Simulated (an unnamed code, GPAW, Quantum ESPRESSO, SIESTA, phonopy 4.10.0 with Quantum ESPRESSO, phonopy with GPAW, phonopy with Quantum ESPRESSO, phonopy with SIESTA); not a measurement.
**Be2Sn (Fm-3m): modes at Γ in several programs**

Wanted: relaxed cell and Γ modes of Be2Sn (Fm-3m), from more than one program.

Method: DFT LDA, scalar-relativistic, plane waves, PseudoDojo norm-conserving pseudopotentials (first level), in Quantum ESPRESSO 7.5.

The structure was built from a prototype and need not be the compound's stable phase.

### 1. Starting point

Symmetry: Fm-3m, No. 225, cubic system. Conventional cell: a = 5.875 Å, b = 5.875 Å, c = 5.875 Å, α = 90.00°, β = 90.00°, γ = 90.00°. Nearest to Sn lie 8 Be at 2.54 Å. Nearest to Be lie 4 Sn at 2.54 Å. Farther neighbours are not listed.

### 2. A probe with smearing

A cheap run with smearing and empty bands tells whether the crystal has a gap, which sets the smearing width and the k meshes later on.

This step: DFT LDA, scalar-relativistic, plane waves, PAW; PAW set soft_1 (unnamed code).

Contents of input.yaml:

```yaml
crystal:
  lattice:
    - [0.0, 2.93756, 2.93756]
    - [2.93756, 0.0, 2.93756]
    - [2.93756, 2.93756, 0.0]
  atoms:
    - { symbol: Sn, position: [0.0, 0.0, 0.0] }
    - { symbol: Be, position: [0.25, 0.25, 0.25] }
    - { symbol: Be, position: [0.75, 0.75, 0.75] }
kpoints:
  mp_grid: { grid: [6, 6, 6] }
hamiltonian:
  xc: lda
  pseudopotentials: { kind: paw, paw: { folder: soft_1 }, xc_functional: pbe }
scf:
  occupations: { method: gaussian, width: 0.1 }
output:
  forces: true
  stress: true
  eigenvalues: true
```

Launch:

```sh
> dft run input.yaml --threads 4 --pin off --max-ram 9216MiB --backend cpu --events-out ev --progress --plain --runs-dir out
```

Numbers of over 12 decimals in the logs are rounded to 6 here.

What it wrote:

```text
Engine: dft, x86_64-unknown-linux-gnu
Pseudopotentials: kind: paw
Pseudopotential: Sn, paw, valence charge 14, recommended cutoff 420 eV (normal), soft_1/Sn.paw
Pseudopotential: Be, paw, valence charge 2, recommended cutoff 420 eV (normal), soft_1/Be.paw
Functional definition: SPW92
  exchange = slater_x
  correlation = pw_c
Crystal: 3 atoms, lattice volume = 50.698 Å³
Basis set: ecut = 420 eV, 965 PW (Γ)
Bands: 13, of which v1, the nominal top of the filled ones, is band 9 counted from 1 (8 counted from 0)
Symmetry: 48 space group operations
Space group: Fm-3m (ITA 225), of the structure as read, at distance tolerance 3.7e-5 Å
k-points: 16 of 216
Non-local potential: Sn, projectors of the file, l = 0: 2, l = 1: 2, l = 2: 2, l = 3: 1
Non-local potential: Be, projectors of the file, l = 0: 2, l = 1: 2, l = 2: 1
PAW form: soft (Blöchl's): semilocal exchange-correlation on the pseudo side does not see the compensation charge
[...]
E_core_change = 0.485465  (= ΣΔE_core)
  E_smearing   = -0.005600  (= −TS)
  E_closure    = -0.000000  (closes the sum)
  Σ components = -6054.411453   (vs F -6054.411453, Δ=0.00e0)
--- Forces (eV/Å), atoms counted from 1 ---
  atom   1  Sn     0.00000000    -0.00000000    -0.00000000
  atom   2  Be    -0.00000000     0.00000000    -0.00000000
  atom   3  Be    -0.00000000     0.00000000    -0.00000000
  max |Σ_I F_I| component: 6.48e-17 eV/Å
--- Stress (GPa, compression-positive) ---
       -6.297969       0.000000      -0.000000
        0.000000      -6.297969       0.000000
        0.000000       0.000000      -6.297969
  P = ⅓ Tr σ = -6.2980 GPa (-62.980 kbar)
--- Band table (eV; the first three rows and the last of 16) ---
  k-point 0: bands = [... 5 lower, -2.8684, 8.9364, 8.9364, 8.9364, 9.0426, 9.0426, 9.0426, 11.6730]
  k-point 1: bands = [... 5 lower, -2.5619, 5.9455, 7.8577, 7.8577, 9.9767, 10.0199, 10.0199, 12.2528]
  k-point 2: bands = [... 5 lower, -1.6982, 3.1418, 7.1516, 7.1516, 9.8082, 9.8977, 9.8977, 12.2094]
  k-point 15: bands = [... 5 lower, -0.0027, 2.6316, 3.7509, 4.1520, 9.3599, 10.6099, 12.3476, 14.5020]
[key lines of the parts left out:]
SCF converged after 6 iterations
Free energy (F): -6054.411453 eV
Fermi energy:    7.936607 eV
```

It took 0.38 s on 4 threads of Intel Xeon at 2.60GHz (Ice Lake), shared host; peak memory 0.35 GiB; 0.89 s of CPU time.

Worked out from the results:

* pressure: -6.298 GPa
* volume per atom: 16.90 Å³
* gap on the k-mesh: 0 eV

No gap opens on this mesh, so smearing is kept; the start stands at -6.3 GPa.

### 3. The level's own cell, Quantum ESPRESSO LDA

A level has its own equilibrium cell, which is sought here; levels that aren't relaxed below take the first one's cell. Plane waves with PseudoDojo NC potentials: the basis doesn't move with the atoms and converges with the cutoff.

This step: DFT LDA, scalar-relativistic, plane waves, PseudoDojo norm-conserving pseudopotentials (Quantum ESPRESSO 7.5).

Contents of relax.py:

```python
import os
import numpy as np
from ase.io import read, write
from ase.calculators.espresso import Espresso, EspressoProfile
from ase.constraints import FixSymmetry
from ase.optimize import BFGS
from ase.filters import FrechetCellFilter

def calculator(label):
    return Espresso(profile=EspressoProfile(command='mpirun -n 4 pw.x -nk 4', pseudo_dir=os.path.abspath('pseudo')), directory=label,
                    pseudopotentials={'Sn': 'Sn.upf', 'Be': 'Be.upf'}, kpts=(12, 12, 12),
                    input_data=dict(ecutwfc=92.0, ecutrho=368.0, occupations='smearing', smearing='fd', degauss=0.00735, conv_thr=1e-10,
                                    mixing_beta=0.7, electron_maxstep=200, tprnfor=True, tstress=True))

atoms = read('POSCAR')
atoms.set_constraint(FixSymmetry(atoms, symprec=1e-3))
atoms.calc = calculator('relax')
opt = BFGS(FrechetCellFilter(atoms), trajectory='relax.traj')
if not opt.run(fmax=0.002, steps=80):
    raise RuntimeError('relaxation not converged')
print('cell', atoms.cell.cellpar().round(4), 'volume per atom', round(atoms.get_volume() / len(atoms), 4))
```

Contents of POSCAR:

```
Sn Be
 1.0000000000000000
     0.0000000000000000    2.9375599999999999    2.9375599999999999
     2.9375599999999999    0.0000000000000000    2.9375599999999999
     2.9375599999999999    2.9375599999999999    0.0000000000000000
 Sn  Be 
   1   2
Direct
  0.0000000000000000  0.0000000000000000 -0.0000000000000000
  0.2500000000000000  0.2500000000000000  0.2500000000000000
  0.7500000000000000  0.7500000000000000  0.7500000000000000
```

Launch:

```sh
> python relax.py
```

What it wrote:

```text
[clock times left out]
Step          Energy          fmax
BFGS:    0    -2889.309239        0.647710
BFGS:    1    -2889.326364        0.586369
BFGS:    2    -2889.398308        0.062831
BFGS:    3    -2889.399055        0.005109
BFGS:    4    -2889.399059        0.000043
cell [ 4.0318  4.0318  4.0318 60.     60.     60.    ] volume per atom 15.4481
```

The steps of the relaxation:

```
step  energy less that of the first step (eV)  volume (Å³)
   1                                   0.0000        50.70
   2                                  -0.0171        50.23
   3                                  -0.0891        45.98
   4                                  -0.0898        46.37
   5                                  -0.0898        46.34
```

```
conventional cell, symmetrised  before  after  change
                         a (Å)   5.875  5.702  -2.9 %
                         b (Å)   5.875  5.702  -2.9 %
                         c (Å)   5.875  5.702  -2.9 %
              volume (Å³/atom)   16.90  15.45  -8.6 %
```

Final coordinates:

```
Sn Be
1.0
     0.00000    2.85094    2.85094
     2.85094    0.00000    2.85094
     2.85094    2.85094    0.00000
Sn Be
1 2
Direct
  0.00000 0.00000 0.00000
  0.25000 0.25000 0.25000
  0.75000 0.75000 0.75000
```

Worked out from the results:

| Quantity | Value |
| --- | --- |
| volume per atom | 15.45 Å³ |

The cutoff is raised for this step, since the stress converges more slowly than the forces and a low one would shrink the cell.

### 4. Forces on displaced atoms, Quantum ESPRESSO LDA (own cell)

At the zone centre all cells move alike, so single atoms of the unit cell are moved, by 0.02 Å along the few directions that symmetry leaves unlike.

Contents of forces.py:

```python
import os
import numpy as np
from ase.io import read, write
from ase.calculators.espresso import Espresso, EspressoProfile
from glob import glob

def calculator(label):
    return Espresso(profile=EspressoProfile(command='mpirun -n 4 pw.x -nk 4', pseudo_dir=os.path.abspath('pseudo')), directory=label,
                    pseudopotentials={'Sn': 'Sn.upf', 'Be': 'Be.upf'}, kpts=(12, 12, 12),
                    input_data=dict(ecutwfc=76.0, ecutrho=304.0, occupations='smearing', smearing='fd', degauss=0.00735, conv_thr=1e-10,
                                    mixing_beta=0.7, electron_maxstep=200, tprnfor=True, tstress=False))

forces = []
for name in sorted(glob('POSCAR-*')):
    atoms = read(name, format='vasp')
    atoms.calc = calculator(name.replace('POSCAR', 'disp'))
    forces.append(atoms.get_forces())
    print(name, 'energy', round(atoms.get_potential_energy(), 6), 'eV  largest force', round(float(abs(forces[-1]).max()), 5), 'eV/A', flush=True)
np.save('forces.npy', np.array(forces))
```

Contents of POSCAR:

```
Sn Be
 1.0000000000000000
     0.0000000000000000    2.8509432999999968    2.8509432999999991
     2.8509433000000013    0.0000000000000000    2.8509433000000000
     2.8509433000000013    2.8509432999999977    0.0000000000000000
 Sn  Be 
   1   2
Direct
  0.0000000000000000  0.0000000000000000  0.0000000000000000
  0.2500000000000000  0.2500000000000000  0.2500000000000000
  0.7500000000000001  0.7500000000000000  0.7500000000000001
```

Contents of displace.py:

```python
import phonopy
from phonopy.interface.calculator import read_crystal_structure, write_supercells_with_displacements

cell, info = read_crystal_structure('POSCAR', interface_mode='vasp')
ph = phonopy.Phonopy(cell, supercell_matrix=[1, 1, 1], primitive_matrix='P')
ph.generate_displacements(distance=0.02)
write_supercells_with_displacements('vasp', ph.supercell, ph.supercells_with_displacements)
ph.save('phonopy_disp.yaml')
print(len(ph.supercells_with_displacements), 'displaced supercells of', len(ph.supercell), 'atoms')
```

Launch:

```sh
> python displace.py
> python forces.py
```

What it wrote:

```text
POSCAR-001 energy -2889.385708 eV  largest force 0.10869 eV/A
POSCAR-002 energy -2889.386564 eV  largest force 0.05435 eV/A
```

The largest force components lie between 0.054 and 0.11 eV/Å.

### 5. From forces to phonons, Quantum ESPRESSO LDA (own cell)

Forces over shifts give the constants, symmetry fills in the rest, and the drift of the forces is removed so that the acoustic modes vanish at Γ.

Contents of phonons.py:

```python
import numpy as np
import phonopy

ph = phonopy.load('phonopy_disp.yaml', produce_fc=False, is_nac=False)
f = np.load('forces.npy')
ph.forces = f - f.mean(axis=1, keepdims=True)
ph.produce_force_constants()
ph.symmetrize_force_constants()
ph.run_qpoints([[0, 0, 0]])
print('THz', np.round(ph.qpoints.frequencies[0], 3))
ph.set_irreps([0, 0, 0], degeneracy_tolerance=0.05)
ph.show_irreps()
```

Launch:

```sh
> python phonons.py
```

What it wrote:

```text
THz [-0.     0.     0.     8.981  8.981  8.981 10.956 10.956 10.956]

-------------------------------
  Irreducible representations
-------------------------------
q-point: [0. 0. 0.]
Point group: m-3m
Point group at q-point: m-3m

Original rotation matrices:

     1         2         3         4         5         6
 --------  --------  --------  --------  --------  --------
  1  0  0  -1  0  0   1  1  1  -1 -1 -1   0  1  0   0 -1  0
  0  1  0   0 -1  0   0  0 -1   0  0  1   1  0  0  -1  0  0
  0  0  1   0  0 -1  -1  0  0   1  0  0  -1 -1 -1   1  1  1

     7         8         9        10        11        12
 --------  --------  --------  --------  --------  --------
  0  0 -1   0  0  1  -1 -1 -1   1  1  1   0 -1  0   0  1  0
  1  1  1  -1 -1 -1   0  0  1   0  0 -1  -1  0  0   1  0  0
  0 -1  0   0  1  0   0  1  0   0 -1  0   0  0 -1   0  0  1

    13        14        15        16        17        18
 --------  --------  --------  --------  --------  --------
  0  0  1   0  0 -1  -1  0  0   1  0  0   0  0  1   0  0 -1
 -1 -1 -1   1  1  1   0 -1  0   0  1  0   1  0  0  -1  0  0
  1  0  0  -1  0  0   1  1  1  -1 -1 -1   0  1  0   0 -1  0

    19        20        21        22        23        24
 --------  --------  --------  --------  --------  --------
 -1  0  0   1  0  0  -1 -1 -1   1  1  1   0 -1  0   0  1  0
  1  1  1  -1 -1 -1   0  1  0   0 -1  0   0  0 -1   0  0  1
  0  0 -1   0  0  1   1  0  0  -1  0  0   1  1  1  -1 -1 -1

    25        26        27        28        29        30
 --------  --------  --------  --------  --------  --------
  0  1  0   0 -1  0   0  0 -1   0  0  1   1  0  0  -1  0  0
 -1 -1 -1   1  1  1   0 -1  0   0  1  0   0  0  1   0  0 -1
  0  0  1   0  0 -1  -1  0  0   1  0  0  -1 -1 -1   1  1  1

    31        32        33        34        35        36
 --------  --------  --------  --------  --------  --------
  1  1  1  -1 -1 -1   0  1  0   0 -1  0   0  0 -1   0  0  1
[...]
37        38        39        40        41        42
 --------  --------  --------  --------  --------  --------
[...]
43        44        45        46        47        48
 --------  --------  --------  --------  --------  --------
[...]
Transformation matrix:

 0.000  0.500  0.500
 0.500  0.000  0.500
 0.500  0.500  0.000

Rotation matrices after transformation matrix:

     E         i        C4        S4       C4^2       sgh
 --------  --------  --------  --------  --------  --------
[...]
C4        S4       C4^2       sgh       C2        sgd
 --------  --------  --------  --------  --------  --------
[...]
C4^2       sgh       C2        sgd       C3        S6
 --------  --------  --------  --------  --------  --------
[...]
C2        sgd       C3        S6        C4        S4
 --------  --------  --------  --------  --------  --------
[...]
C3        S6        C2        sgd       C3        S6
 --------  --------  --------  --------  --------  --------
[...]
C4        S4        C3        S6        C4        S4
 --------  --------  --------  --------  --------  --------
[...]
0  1  0   0 -1  0   0  0  1   0  0 -1   0  0  1   0  0 -1
  1  0  0  -1  0  0   1  0  0  -1  0  0   0 -1  0   0  1  0

    C3        S6        C2        sgd       C3        S6
 --------  --------  --------  --------  --------  --------
  0 -1  0   0  1  0  -1  0  0   1  0  0   0 -1  0   0  1  0
  0  0  1   0  0 -1   0  0  1   0  0 -1   0  0 -1   0  0  1
 -1  0  0   1  0  0   0  1  0   0 -1  0   1  0  0  -1  0  0

    C2        sgd       C3        S6        C4        S4
 --------  --------  --------  --------  --------  --------
 -1  0  0   1  0  0   0  1  0   0 -1  0   1  0  0  -1  0  0
  0  0 -1   0  0  1   0  0 -1   0  0  1   0  0 -1   0  0  1
  0 -1  0   0  1  0  -1  0  0   1  0  0   0  1  0   0 -1  0

Character table:

  1 (  -0.000): T1u
    ( 3,   0.0) ( 3, 180.0) ( 1,   0.0) ( 1, 180.0) ( 1, 180.0) ( 1,   0.0)
    ( 1,   0.0) ( 1, 180.0) ( 1, 180.0) ( 1,   0.0) ( 1, 180.0) ( 1,   0.0)
    ( 1, 180.0) ( 1,   0.0) ( 1, 180.0) ( 1,   0.0) ( 0,   0.0) ( 0,   0.0)
    ( 1, 180.0) ( 1,   0.0) ( 0,   0.0) ( 0,   0.0) ( 1,   0.0) ( 1, 180.0)
    ( 0,   0.0) ( 0,   0.0) ( 1, 180.0) ( 1,   0.0) ( 0,   0.0) ( 0,   0.0)
    ( 1,   0.0) ( 1, 180.0) ( 0,   0.0) ( 0,   0.0) ( 1,   0.0) ( 1, 180.0)
    ( 0,   0.0) ( 0,   0.0) ( 1, 180.0) ( 1,   0.0) ( 0,   0.0) ( 0,   0.0)
    ( 1, 180.0) ( 1,   0.0) ( 0,   0.0) ( 0,   0.0) ( 1,   0.0) ( 1, 180.0)

  4 (   8.981): T2g
    ( 3,   0.0) ( 3,   0.0) ( 1, 180.0) ( 1, 180.0) ( 1, 180.0) ( 1, 180.0)
    ( 1, 180.0) ( 1, 180.0) ( 1, 180.0) ( 1, 180.0) ( 1,   0.0) ( 1,   0.0)
    ( 1, 180.0) ( 1, 180.0) ( 1,   0.0) ( 1,   0.0) ( 0,   0.0) ( 0,   0.0)
    ( 1,   0.0) ( 1,   0.0) ( 0,   0.0) ( 0,   0.0) ( 1, 180.0) ( 1, 180.0)
    ( 0,   0.0) ( 0,   0.0) ( 1,   0.0) ( 1,   0.0) ( 0,   0.0) ( 0,   0.0)
    ( 1, 180.0) ( 1, 180.0) ( 0,   0.0) ( 0,   0.0) ( 1, 180.0) ( 1, 180.0)
    ( 0,   0.0) ( 0,   0.0) ( 1,   0.0) ( 1,   0.0) ( 0,   0.0) ( 0,   0.0)
    ( 1,   0.0) ( 1,   0.0) ( 0,   0.0) ( 0,   0.0) ( 1, 180.0) ( 1, 180.0)

  7 (  10.956): T1u
    ( 3,   0.0) ( 3, 180.0) ( 1,   0.0) ( 1, 180.0) ( 1, 180.0) ( 1,   0.0)
    ( 1,   0.0) ( 1, 180.0) ( 1, 180.0) ( 1,   0.0) ( 1, 180.0) ( 1,   0.0)
    ( 1, 180.0) ( 1,   0.0) ( 1, 180.0) ( 1,   0.0) ( 0,   0.0) ( 0,   0.0)
    ( 1, 180.0) ( 1,   0.0) ( 0,   0.0) ( 0,   0.0) ( 1,   0.0) ( 1, 180.0)
    ( 0,   0.0) ( 0,   0.0) ( 1, 180.0) ( 1,   0.0) ( 0,   0.0) ( 0,   0.0)
    ( 1,   0.0) ( 1, 180.0) ( 0,   0.0) ( 0,   0.0) ( 1,   0.0) ( 1, 180.0)
    ( 0,   0.0) ( 0,   0.0) ( 1, 180.0) ( 1,   0.0) ( 0,   0.0) ( 0,   0.0)
    ( 1, 180.0) ( 1,   0.0) ( 0,   0.0) ( 0,   0.0) ( 1,   0.0) ( 1, 180.0)
```

Worked out from the results:

```
highest optical zone-centre mode (no LO-TO term) : 365.5 cm⁻¹
lowest optical zone-centre mode                  : 299.6 cm⁻¹
```

No LO-TO term; unit eigenvectors of the mass-weighted matrix. Modes at Γ, with each element's share of the kinetic energy:

```
mode  frequency (cm⁻¹)  symmetry  Sn %  Be %
   1               0.0       T1u    87    13
   2               0.0       T1u    87    13
   3               0.0       T1u    87    13
   4             299.6       T2g     0   100
   5             299.6       T2g     0   100
   6             299.6       T2g     0   100
   7             365.5       T1u    13    87
   8             365.5       T1u    13    87
   9             365.5       T1u    13    87
```

Displacements in mode 5 (299.6 cm⁻¹), the largest set to 1:
```
Sn1  0.00  0.00  0.00
Be2 -0.05  0.12  1.00
Be3  0.05 -0.12 -1.00
```

Displacements in mode 8 (365.5 cm⁻¹), the largest set to 1:
```
Sn1  0.01 -0.02 -0.15
Be2 -0.05  0.11  1.00
Be3 -0.05  0.11  1.00
```

The lowest optical mode at Γ lies at 300 cm⁻¹.

### 6. The level's own cell, GPAW LDA

A level has its own equilibrium cell, which is sought here; levels that aren't relaxed below take the first one's cell. Plane waves don't move with the atoms and converge with the cutoff; the PAW setups add fixed atomic parts.

This step: DFT LDA, scalar-relativistic, plane waves, GPAW PAW setups (GPAW 26.7.0).

Contents of relax.py:

```python
import os
import numpy as np
from ase.io import read, write
from gpaw import GPAW, PW, FermiDirac
from ase.constraints import FixSymmetry
from ase.optimize import BFGS
from ase.filters import FrechetCellFilter

def calculator(label):
    return GPAW(mode=PW(850), xc='LDA', kpts={'size': (12, 12, 12), 'gamma': True}, occupations=FermiDirac(0.1),
                convergence={'forces': 1e-4, 'density': 1e-7}, maxiter=200, txt=label + '.txt')

atoms = read('POSCAR')
atoms.set_constraint(FixSymmetry(atoms, symprec=1e-3))
atoms.calc = calculator('relax')
opt = BFGS(FrechetCellFilter(atoms), trajectory='relax.traj')
if not opt.run(fmax=0.002, steps=80):
    raise RuntimeError('relaxation not converged')
print('cell', atoms.cell.cellpar().round(4), 'volume per atom', round(atoms.get_volume() / len(atoms), 4))
```

POSCAR is that of step 4.

Launch:

```sh
> mpirun -n 4 gpaw python relax.py
```

What it wrote:

```text
[clock times left out]
Step          Energy          fmax
BFGS:    0      -11.640086        0.003846
BFGS:    1      -11.640087        0.003413
BFGS:    2      -11.640090        0.000001
cell [ 4.0325  4.0325  4.0325 60.     60.     60.    ] volume per atom 15.4556
cell [ 4.0325  4.0325  4.0325 60.     60.     60.    ] volume per atom 15.4556
cell [ 4.0325  4.0325  4.0325 60.     60.     60.    ] volume per atom 15.4556
cell [ 4.0325  4.0325  4.0325 60.     60.     60.    ] volume per atom 15.4556
```

Little changed from the start: no atom moved by 0.005 Å and no cell edge by 0.1 %.

Worked out from the results:

```
volume per atom : 15.46 Å³
```

Its volume is that of the first level within 0.05 %. The cutoff is raised for this step, since the stress converges more slowly than the forces and a low one would shrink the cell.

### 7. Forces on displaced atoms, GPAW LDA (own cell)

Contents of forces.py:

```python
import os
import numpy as np
from ase.io import read, write
from gpaw import GPAW, PW, FermiDirac
from glob import glob
from ase.parallel import parprint, world

def calculator(label):
    return GPAW(mode=PW(650), xc='LDA', kpts={'size': (12, 12, 12), 'gamma': True}, occupations=FermiDirac(0.1),
                convergence={'forces': 1e-4, 'density': 1e-7}, maxiter=200, txt=label + '.txt')

forces = []
for name in sorted(glob('POSCAR-*')):
    atoms = read(name, format='vasp')
    atoms.calc = calculator(name.replace('POSCAR', 'disp'))
    forces.append(atoms.get_forces())
    parprint(name, 'energy', round(atoms.get_potential_energy(), 6), 'eV  largest force', round(float(abs(forces[-1]).max()), 5), 'eV/A', flush=True)
if world.rank == 0:
    np.save('forces.npy', np.array(forces))
```

Contents of POSCAR:

```
Sn Be
 1.0000000000000000
     0.0000000000000000    2.8514068000000017    2.8514068000000004
     2.8514068000000012    0.0000000000000000    2.8514068000000008
     2.8514068000000012    2.8514068000000021    0.0000000000000000
 Sn  Be 
   1   2
Direct
  0.0000000000000000  0.0000000000000000 -0.0000000000000000
  0.2500000000000000  0.2500000000000000  0.2500000000000001
  0.7500000000000001  0.7500000000000000  0.7500000000000000
```

displace.py is that of step 4.

Launch:

```sh
> python displace.py
> mpirun -n 4 gpaw python forces.py
```

What it wrote:

```text
POSCAR-001 energy -11.629292 eV  largest force 0.10851 eV/A
POSCAR-002 energy -11.63015 eV  largest force 0.05425 eV/A
```

Worked out from the results:

```yaml
net_force_left_over_by_displaced_cell: 0, 0 eV/Å
```

The largest force components lie between 0.054 and 0.11 eV/Å. The forces are taken at 650 eV, well under the cutoff of the relaxation, so they carry a larger basis error.

[end of part 1 of 2]

[Host names and launcher messages were left out of these logs when they were recorded.]

[Logs are printed without paths, hosts, clocks, repeated set-up lines and the standing remarks that a program may print on its own settings, such as how far it seeks lower states.]

[Hosts, paths, dates, database ids (printed as entryN), source tags and the programs' standing remarks are cut or masked in the printed files.]
